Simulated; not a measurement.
# 2H-ScCl2 monolayer in a perpendicular field

Wanted: the out-of-plane response of the 2H-ScCl2 monolayer. A positive field points along +c.

Calculated with an electronic-structure code; plane-wave DFT, PBE-D3(BJ), built-in PAW.

## (1) Starting point

The cell holds 3 atoms: 2 Cl and 1 Sc. Cell: a = 3.499 Å, b = 3.499 Å, c = 37.845 Å, α = 90.0°, β = 90.0°, γ = 120.0°. Vacuum lies along c.

## (2) Relaxation

The starting cell is a guess, so the in-plane lattice and the atoms are relaxed first, with the slab cut off from its images along the normal.

File input.yaml:

```yaml
crystal:
  lattice:
    - [3.49932, 0.0, 0.0]
    - [-1.74966, 3.030500016, 0.0]
    - [0.0, 0.0, 37.8451578644]
  atoms:
    - { symbol: Cl, position: [0.3333333333, 0.6666666667, 0.4544835052] }
    - { symbol: Sc, position: [0.0, 0.0, 0.5], spin: 1.0 }
    - { symbol: Cl, position: [0.3333333333, 0.6666666667, 0.5455164948] }
  periodic: [true, true, false]
magnetization:
  spin_polarized: true
kpoints:
  mp_grid: { grid: [12, 12, 1] }
hamiltonian:
  xc: pbe
  dispersion: d3bj
scf:
  occupations: { method: fermi_dirac, width: 0.05 }
  convergence: { dr2_threshold: 1.0e-09 }
relax:
  f_tol: 0.004
  max_steps: 90
  cell: {}
output:
  write_potential: true
  write_density: true
  volumetric_format: npy
```

On the command line:

```sh
$ dft run input.yaml --threads 2 --pin off --max-ram 3072MiB --backend cpu --events-out ev --progress --plain --runs-dir out
```

Numbers of over 12 decimals in the logs are rounded to 6 here.

Output:

```text
Warning: relax.cell: scf.convergence.dr2_threshold = 1e-9 eV is looser than the 1.65954656705e-10 eV advised for a relaxation that steers and ends on the stress (1e-10 eV for each atom of the cell: 3, times the square of relax.cell.stress_2d_tol = 0.05 N/m over 13.4 Å (the atoms' height at the walk's start and 5 Å past either face), 3.719e-2 GPa, over a crystal's default 0.05). What an SCF threshold leaves in a stress goes as its square root, and in the free energy as the threshold itself, and one threshold admits the most on a small cell: [figures from the program's tests cut] Set scf.convergence.dr2_threshold to 1.65954656705e-10 eV or tighter. [rest of the remark cut]
Engine: dft, x86_64-unknown-linux-gnu
Pseudopotentials: kind: paw
Pseudopotential: Cl, paw, valence charge 7, recommended cutoff 420 eV (normal), Cl.paw
Pseudopotential: Sc, paw, valence charge 11, recommended cutoff 420 eV (normal), Sc.paw
Functional definition: PBE
  parameter kappa = 0.804
  parameter beta = 0.066725
  exchange = pbe_x(kappa = kappa, mu = beta*pi^2/3)
  correlation = pbe_c(beta = beta)
Crystal: 3 atoms, lattice volume = 401.336 Å³
Basis set: ecut = 420 eV, 7801 PW (Γ), exchange–correlation on 48×48×512 points (8 copies of the dense FFT grid, shifted against one another)
Bands: 17, of which v1, the nominal top of the filled ones, is band 13 counted from 1 (12 counted from 0)
Symmetry: 12 space group operations
Space group: P-6m2 (ITA 187), of the structure as read, at distance tolerance 7.4e-5 Å
Magnetic group: BNS 187.209 (UNI 1439), of the structure as read, at distance tolerance 7.4e-5 Å
k-points: 19 of 144 (time reversal used)
Non-local potential: Cl, projectors of the file, l = 0: 2, l = 1: 2, l = 2: 2
Non-local potential: Sc, projectors of the file, l = 0: 3, l = 1: 2, l = 2: 3, l = 3: 1
PAW form: soft (Blöchl's): semilocal exchange-correlation on the pseudo side does not see the compensation charge
PAW one-centre angular grid: Cl, 110 points (default); XC on 64 Gauss nodes
PAW one-centre angular grid: Sc, 590 points (default); XC on 64 Gauss nodes
Initial density: superposition of atomic densities (neutral atoms: chi_scale 0, normalization atom)
Starting moments: Σ|m| = 1 μB on 1 of 3 sites
Initial wavefunctions: pseudopotential atomic-orbital guess
Functional: x = pbe(κ = 0.804, μ = 0.219515), c = pbe(β = 0.066725)
iter 1 solved again at ethr=2.92e-3 eV; its pass at ethr=3.10e-3 eV (dr2=7.30e-1 eV) is discarded
SCF iter   1: F=—  HF=-4301.098533 eV  |F-HF|=—  |Δ(HF+E_count)|=         —  Δρ=7.63e-3 (↑7.63e-3 ↓5.86e-3)  dr2=7.34e-1  dr2_m=6.54e-2  M=0.913 μB ∫|m|=0.937 μB  β_m=0.30  ethr=2.92e-3  ⟨swp⟩=1.0  Hψ=6217  notcnv=0
Mixer restart at iter 1: flushing history
preconditioner: auto → LDOS  [metal: Δε(μ)=0.036 eV  Ē_g=7.180 eV  σ=0.050 eV  W_gap=0.18  n_scr=20 (ndim 8)  ℏωp=6.7 eV  f_vac=0.803  D(μ)=1.16/eV (n_scr^D=8)]
spin=Collinear: LDOS preconditioning applied to the charge; magnetization (m = ρ↑ − ρ↓) channel mixes plain (no charge-response kernel on spin).
SCF iter   2: F=—  HF=-4301.006594 eV  |F-HF|=—  |Δ(HF+E_count)|=   9.19e-2  Δρ=4.96e-3 (↑4.96e-3 ↓3.53e-3)  dr2=2.03e-1  dr2_m=3.25e-2  M=0.951 μB ∫|m|=0.975 μB  β_m=0.44  ethr=2.92e-3  ⟨swp⟩=2.0  Hψ=1038  notcnv=0
SCF iter   3: F=—  HF=-4301.047482 eV  |F-HF|=—  |Δ(HF+E_count)|=         —  Δρ=1.88e-3 (↑1.88e-3 ↓1.53e-3)  dr2=1.79e-2  dr2_m=5.48e-3  M=0.981 μB ∫|m|=1.004 μB  β_m=0.44  ethr=8.11e-4  ⟨swp⟩=3.5  Hψ=1548  notcnv=0
SCF iter   4: F=—  HF=-4301.057479 eV  |F-HF|=—  |Δ(HF+E_count)|=   1.00e-2  Δρ=9.27e-4 (↑9.27e-4 ↓9.05e-4)  dr2=4.07e-3  dr2_m=1.60e-3  M=0.993 μB ∫|m|=1.019 μB  β_m=0.62  ethr=7.14e-5  ⟨swp⟩=2.5  Hψ=1413  notcnv=0
SCF iter   5: F=—  HF=-4301.063892 eV  |F-HF|=—  |Δ(HF+E_count)|=   6.41e-3  Δρ=2.42e-4 (↑2.42e-4 ↓1.67e-4)  dr2=6.87e-4  dr2_m=6.95e-5  M=0.997 μB ∫|m|=1.026 μB  β_m=0.60  ethr=1.63e-5  ⟨swp⟩=3.5  Hψ=1489  notcnv=0
SCF iter   6: F=—  HF=-4301.064157 eV  |F-HF|=—  |Δ(HF+E_count)|=   2.65e-4  Δρ=6.62e-5 (↑6.62e-5 ↓5.56e-5)  dr2=4.56e-5  dr2_m=3.37e-6  M=0.998 μB ∫|m|=1.028 μB  β_m=0.71  ethr=2.75e-6  ⟨swp⟩=2.8  Hψ=1113  notcnv=0
SCF iter   7: F=—  HF=-4301.064196 eV  |F-HF|=—  |Δ(HF+E_count)|=   3.88e-5  Δρ=2.37e-5 (↑2.37e-5 ↓1.67e-5)  dr2=4.90e-6  dr2_m=3.33e-7  M=0.998 μB ∫|m|=1.028 μB  β_m=0.65  ethr=1.83e-7  ⟨swp⟩=3.3  Hψ=1399  notcnv=0
SCF iter   8: F=—  HF=-4301.064196 eV  |F-HF|=—  |Δ(HF+E_count)|=   3.18e-7  Δρ=6.65e-6 (↑6.65e-6 ↓4.44e-6)  dr2=2.43e-7  dr2_m=3.83e-8  M=0.998 μB ∫|m|=1.028 μB  β_m=0.82  ethr=1.96e-8  ⟨swp⟩=3.5  Hψ=1387  notcnv=0
SCF iter   9: F=—  HF=-4301.064197 eV  |F-HF|=—  |Δ(HF+E_count)|=   6.32e-7  Δρ=1.01e-6 (↑9.39e-7 ↓1.01e-6)  dr2=4.42e-9  dr2_m=2.13e-9  M=0.998 μB ∫|m|=1.028 μB  β_m=0.84  ethr=9.72e-10  ⟨swp⟩=2.7  Hψ=1213  notcnv=0
SCF iter  10: F=—  HF=-4301.064197 eV  |F-HF|=—  |Δ(HF+E_count)|=   3.89e-8  Δρ=3.40e-7 (↑3.40e-7 ↓2.69e-7)  dr2=2.74e-10  dr2_m=2.52e-10  M=0.998 μB ∫|m|=1.028 μB  β_m=0.92  ethr=1.77e-11  ⟨swp⟩=3.7  Hψ=1523  notcnv=0
SCF iter  11: F=-4301.064197 eV  HF=-4301.064197 eV  |F-HF|=3.58e-10  |Δ(HF+E_count)|=   1.84e-9  Δρ=9.79e-8 (↑8.48e-8 ↓9.79e-8)  dr2=7.29e-11  dr2_m=1.75e-11  M=0.998 μB ∫|m|=1.028 μB  ethr=1.10e-12  ⟨swp⟩=6.9  Hψ=4294  notcnv=0
SCF 1 converged in 11 iterations: F = -4301.064197 eV  dr2 = 7.29e-11
  greatest PAW one-centre occupation: 0.998 electrons in one spin orbital (limit 2), on the Sc atom at site 1 (counted from 0), in its partial waves of l = 0
relax step   1: F+E_penalty+E_count = -4301.06419700 eV  Δ(F+E_penalty+E_count) = +0.000e0 eV  max|allowed force component| = 7.526e-1 eV/Å  Δτ_max = 0.0000 Å  P = -1.448 N/m  Ω = 401.336 Å³  fix = [c, alpha, beta]  reactions: c +0.000 N/m  (11 SCF iters, accepted)
Crystal: 3 atoms, lattice volume = 406.885 Å³
Basis set: ecut = 420 eV, 7909 PW (Γ), exchange–correlation on 48×48×512 points (8 copies of the dense FFT grid, shifted against one another)
Initial density: handed on by an earlier stage of this run
Starting moments: Σ|m| = 1 μB on 1 of 3 sites; this step starts from the density that it was given
Initial wavefunctions: those handed on with the density
iter 1 solved again at ethr=6.76e-4 eV; its pass at ethr=3.10e-3 eV (dr2=1.69e-1 eV) is discarded
SCF iter   1: F=—  HF=-4301.072746 eV  |F-HF|=—  |Δ(HF+E_count)|=         —  Δρ=2.52e-3 (↑2.24e-3 ↓2.52e-3)  dr2=1.84e-1  dr2_m=1.91e-3  M=0.908 μB ∫|m|=0.947 μB  β_m=0.30  ethr=6.76e-4  ⟨swp⟩=1.9  Hψ=5448  notcnv=0
[...]
SCF iter   8: F=—  HF=-4301.141014 eV  |F-HF|=—  |Δ(HF+E_count)|=   2.48e-8  Δρ=4.32e-7 (↑4.32e-7 ↓4.29e-7)  dr2=4.01e-9  dr2_m=2.37e-10  M=0.986 μB ∫|m|=1.019 μB  β_m=0.81  ethr=3.61e-11  ⟨swp⟩=3.1  Hψ=1391  notcnv=0
SCF iter   9: F=-4301.141014 eV  HF=-4301.141014 eV  |F-HF|=6.21e-10  |Δ(HF+E_count)|=   2.37e-9  Δρ=9.32e-8 (↑9.32e-8 ↓9.27e-8)  dr2=4.96e-11  dr2_m=1.72e-11  M=0.986 μB ∫|m|=1.019 μB  ethr=4.00e-12  ⟨swp⟩=8.3  Hψ=4684  notcnv=0
SCF 3 converged in 9 iterations: F = -4301.141014 eV  dr2 = 4.96e-11
relax step   3: F+E_penalty+E_count = -4301.14101381 eV  Δ(F+E_penalty+E_count) = -7.682e-2 eV  max|allowed force component| = 8.071e-2 eV/Å  Δτ_max = 0.0876 Å  P = -0.438 N/m  Ω = 400.121 Å³  energy of the carried Pulay correction = +1.307e-5 eV  fix = [c, alpha, beta]  reactions: c +0.000 N/m  (9 SCF iters, accepted)
[...]
relax step   4: F+E_penalty+E_count = -4301.14257927 eV  Δ(F+E_penalty+E_count) = -1.565e-3 eV  max|allowed force component| = 1.225e-2 eV/Å  Δτ_max = 0.0085 Å  P = -0.104 N/m  Ω = 397.994 Å³  energy of the carried Pulay correction = +3.604e-5 eV  fix = [c, alpha, beta]  reactions: c +0.000 N/m  (8 SCF iters, accepted)
[...]
relax step   5: F+E_penalty+E_count = -4301.14272531 eV  Δ(F+E_penalty+E_count) = -1.460e-4 eV  max|allowed force component| = 5.336e-3 eV/Å  Δτ_max = 0.0020 Å  P = -0.024 N/m  Ω = 397.044 Å³  energy of the carried Pulay correction = +4.635e-5 eV  fix = [c, alpha, beta]  reactions: c +0.000 N/m  (7 SCF iters, accepted)
[...]
relax step   6: F+E_penalty+E_count = -4301.14274097 eV  Δ(F+E_penalty+E_count) = -1.567e-5 eV  max|allowed force component| = 5.753e-5 eV/Å  Δτ_max = 0.0010 Å  P = -0.003 N/m  Ω = 396.738 Å³  energy of the carried Pulay correction = +4.967e-5 eV  fix = [c, alpha, beta]  reactions: c +0.000 N/m  (5 SCF iters, accepted)
Initial wavefunctions: pseudopotential atomic-orbital guess (no wavefunctions were taken with the density)
iter 1 solved again at ethr=1.54e-7 eV; its pass at ethr=3.10e-3 eV (dr2=3.84e-5 eV) is discarded
SCF iter   1: F=—  HF=-4301.142597 eV  |F-HF|=—  |Δ(HF+E_count)|=         —  Δρ=2.64e-6 (↑2.41e-6 ↓2.64e-6)  dr2=1.52e-8  dr2_m=6.87e-10  M=0.984 μB ∫|m|=1.017 μB  β_m=0.65  ethr=1.54e-7  ⟨swp⟩=6.0  Hψ=8146  notcnv=0
eigensolver tolerance schedule: the retry pair's looser diagonalisation over-reported the residual by 2517.91 of it (diagonalisation noise at 0.14 of the residual, at the tolerance the schedule requests for it); recorded, not acted on — ethr = c·dr2/N_el stays at c = 1.0e-1
preconditioner: auto → Resta (q_TF=auto, 1.721 Å⁻¹)  ε∞=1.6  [insulator: Δε(μ)=0.129 eV  Ē_g=9.765 eV  σ=0.050 eV  W_gap=0.52  n_scr=20 (ndim 8)  ℏωp=7.7 eV  f_vac=0.814  D(μ)=0.29/eV (n_scr^D=4)  ε∞_Penn≈1.6  vacuum switching on, ρ_ref=6.9e-3 e/Å³]
spin=Collinear: Resta preconditioning applied to the charge; magnetization (m = ρ↑ − ρ↓) channel mixes plain (no charge-response kernel on spin).
SCF iter   2: F=—  HF=-4301.142689 eV  |F-HF|=—  |Δ(HF+E_count)|=   9.14e-5  Δρ=8.98e-7 (↑8.61e-7 ↓8.98e-7)  dr2=4.11e-9  dr2_m=1.02e-10  M=0.984 μB ∫|m|=1.017 μB  β_m=0.54  ethr=6.10e-11  ⟨swp⟩=4.7  Hψ=2053  notcnv=0
SCF iter   3: F=—  HF=-4301.142689 eV  |F-HF|=—  |Δ(HF+E_count)|=   3.66e-9  Δρ=4.29e-7 (↑4.15e-7 ↓4.29e-7)  dr2=4.37e-10  dr2_m=2.83e-11  M=0.984 μB ∫|m|=1.017 μB  β_m=0.58  ethr=1.64e-11  ⟨swp⟩=3.1  Hψ=1279  notcnv=0
SCF iter   4: F=-4301.142689 eV  HF=-4301.142689 eV  |F-HF|=0.00e0  |Δ(HF+E_count)|=   1.50e-9  Δρ=8.49e-8 (↑8.49e-8 ↓8.15e-8)  dr2=1.66e-10  dr2_m=1.05e-12  M=0.984 μB ∫|m|=1.017 μB  ethr=1.75e-12  ⟨swp⟩=8.0  Hψ=4637  notcnv=0
SCF 7 converged in 4 iterations: F = -4301.142689 eV  dr2 = 1.66e-10
relax step   7: F+E_penalty+E_count = -4301.14268868 eV  Δ(F+E_penalty+E_count) = +5.229e-5 eV  max|allowed force component| = 8.004e-5 eV/Å  Δτ_max = 0.0000 Å  P = -0.003 N/m  Ω = 396.738 Å³  fix = [c, alpha, beta]  reactions: c +0.000 N/m  stress off target by 2.94e-3 N/m on what of the cell is left free  SCF on the basis re-selected at this cell (its energy is not comparable with the rows above)  (4 SCF iters)
basis re-selected at this cell: Δ(F+E_penalty+E_count) = +5.229e-5 eV, ΔP = +0.000 N/m vs the last step (what re-selecting the basis moved, of the pressure what is left beyond the Pulay correction that the steps carried, after the strain that the cell walked since its last selection, with what the two solves' SCF thresholds leave and, on support functions, any second-order correction that the steps lacked; it is no m [...]
WARN: The output density's exchange-correlation potential varies sharply where the density is thin. Do not read a vacuum level from v_tot or v_xc, or from such a field of the output density. On a cell that repeats whose density bears no net charge and no dipole along the vacuum's axis use v_es (v_loc + v_h of the components); under efield.dipole_correction with no amplitude use v_es + v_field, which holds any externa [...]
SCF converged after 4 iterations
Magnetization: 0.9835 μB (12.9918 up, 12.0082 down)
Absolute magnetization: 1.0157 μB (∫|ρ↑−ρ↓|, with the PAW one-centre terms)
Spin contamination: 0.0028 ħ² per cell (⟨S²⟩ above its minimum at these occupations)
Per-site moments (μB) at R_I (Å): [(0.014915, 1.066950), (0.509203, 1.066950), (0.014915, 1.066950)]
Free energy (F): -4301.142689 eV
Harris-Foulkes:  -4301.142689 eV  (|F-HF|=0.00e0)
Internal energy: -4301.139821 eV  (E = F + TS)
E sigma→0 (E₀):  -4301.141255 eV
Entropy (-TS):   -0.002867 eV (-0.956 meV/atom)
Fermi energy:    -4.115476 eV
--- Per-component energies (eV) ---
  E_band       = -511.627134
  E_kinetic    = 586.592801
  E_local      = -44125.029636  (includes V_loc(G=0)·N_el)
  E_nonlocal   = 139.655089
  E_hartree    = 21686.326080
  E_xc         = -320.276886
  E_vxc        = -375.512104  (∫ρ·V_xc dr)
  E_paw        = -2274.201302  (= ΣΔE_a)
  E_vpaw       = -109.984684  (= ΣTr[D̂ρ^β])
  E_aug_tail   = 0.000192  (compensation charges beyond the density's cutoff)
  E_ewald      = 20006.402377
  E_disp       = -0.608537  (pairwise vdW)
  E_smearing   = -0.002867  (= −TS)
  E_closure    = -0.000000  (closes the sum)
  Σ components = -4301.142689   (vs F -4301.142689, Δ=0.00e0)
--- Forces (eV/Å), atoms counted from 1 ---
  atom   1  Cl     0.00000000    -0.00000000    -0.00008004
  atom   2  Sc    -0.00000000    -0.00000000     0.00000000
  atom   3  Cl     0.00000000    -0.00000000     0.00008004
  max |Σ_I F_I| component: 7.40e-17 eV/Å
--- 2D stress c σ (N/m, compression-positive) ---
       -0.002945       0.000000       0.000000
        0.000000      -0.002945       0.000000
        0.000000       0.000000       0.000000
  P = ½ c Tr σ = -0.0029 N/m
--- Band table (eV; the first three rows and the last of 38) ---
  k-point 0 ↑: bands = [... 9 lower, -8.6170, -8.2707, -8.2707, -4.1437, -3.0963, -3.0963, -2.5009, -2.5009]
  k-point 1 ↑: bands = [... 9 lower, -8.6226, -8.4140, -8.3361, -4.2146, -3.0961, -3.0569, -2.5283, -2.4265]
  k-point 2 ↑: bands = [... 9 lower, -8.6636, -8.6405, -8.5050, -4.4295, -3.0227, -2.9314, -2.5154, -2.2399]
  k-point 18 ↓: bands = [... 9 lower, -9.9678, -9.6109, -8.7211, -3.2253, -1.9792, -1.6746, -1.2901, -1.2097]
  the weakly bound empty levels are not read free of the cell's end (no_gap_told)
--- Relaxed structure (6 steps of the walk, 5 accepted, 1 SCFs on fresh bases) ---
  F+E_penalty+E_count = -4301.14268868 eV   max|allowed force component| = 8.004e-5 eV/Å   (the final SCF, on the basis selected at the relaxed cell)
  cell:  # Å, volume = 396.7383 Å³
    - [3.479218, 0, 0.0]
    - [-1.739609, 3.013091, 0.0]
    - [0.0, 0.0, 37.8451578644]
  atoms:
    - { symbol: Cl, position: [0.333333, 0.666667, 0.456943] }
    - { symbol: Sc, position: [0, -2.8783559898885975e-17, 0.500000] }
    - { symbol: Cl, position: [0.333333, 0.666667, 0.543057] }
```

It took 43 s on 2 threads of Intel Xeon 6975P-C (Granite Rapids), shared host; peak memory 0.81 GiB.

The steps of the relaxation:

```
step  energy less that of the first step (eV)  largest force component (eV/Å)  volume (Å³)
   1                                   0.0000                          0.7526       401.34
   2                                   0.0045                          0.8505       406.88
   3                                  -0.0768                          0.0807       400.12
   4                                  -0.0784                          0.0122       397.99
   5                                  -0.0785                          0.0053       397.04
   6                                  -0.0785                          0.0001       396.74
  7*                                  -0.0785                          0.0001       396.74
```

Relaxation steps marked * repeat the geometry before them on a plane-wave basis chosen anew for their cell, so energy and pressure can jump there. Relaxation step 2 was tried and not accepted.

Forces are held to the 12 operations that the run works with; a distortion that breaks them can't arise in this run.

```
cell as run  before  after  change
      a (Å)   3.499  3.479  -0.6 %
      b (Å)   3.499  3.479  -0.6 %
```

The atoms that moved most (Å, along periodic axes as changes of fractional coordinates times the final cell, across vacuum about the mean position):

```
atom     dx     dy      dz  length
 Cl1  0.000  0.000   0.093   0.093
 Cl3  0.000  0.000  -0.093   0.093
```

Final coordinates:

```xyz
3
Lattice="3.4792 0.0000 0.0000 -1.7396 3.0131 0.0000 0.0000 0.0000 37.8452" Properties=species:S:1:pos:R:3
Cl    0.0000    2.0087   17.2931
Sc    0.0000    0.0000   18.9226
Cl    0.0000    2.0087   20.5521
```

Numbers from this step:

- energy at zero smearing: -4301.1413 eV
- total moment: 0.9835 μB
- site moments: 0.01491, 0.5092, 0.01491 μB

Site moment by atom:

```
atom  site moment (μB)
 Cl1             0.015
 Sc2             0.509
 Cl3             0.015
```

The lattice constant a goes from 3.499 to 3.479 Å.

(Continued in part 2 of 3.)

[Logs are printed without paths, hosts, clocks, repeated set-up lines and the standing remarks that a program may print on its own settings, such as how far it seeks lower states.]

[Hosts, paths, dates, database ids (printed as entryN), source tags and the programs' standing remarks are cut or masked in the printed files.]

[Maps of the electrostatic potential energy from the program leave out the sawtooth potential of an applied field or a dipole correction, so their vacuum need not be flat; planar profiles and work functions include it.]
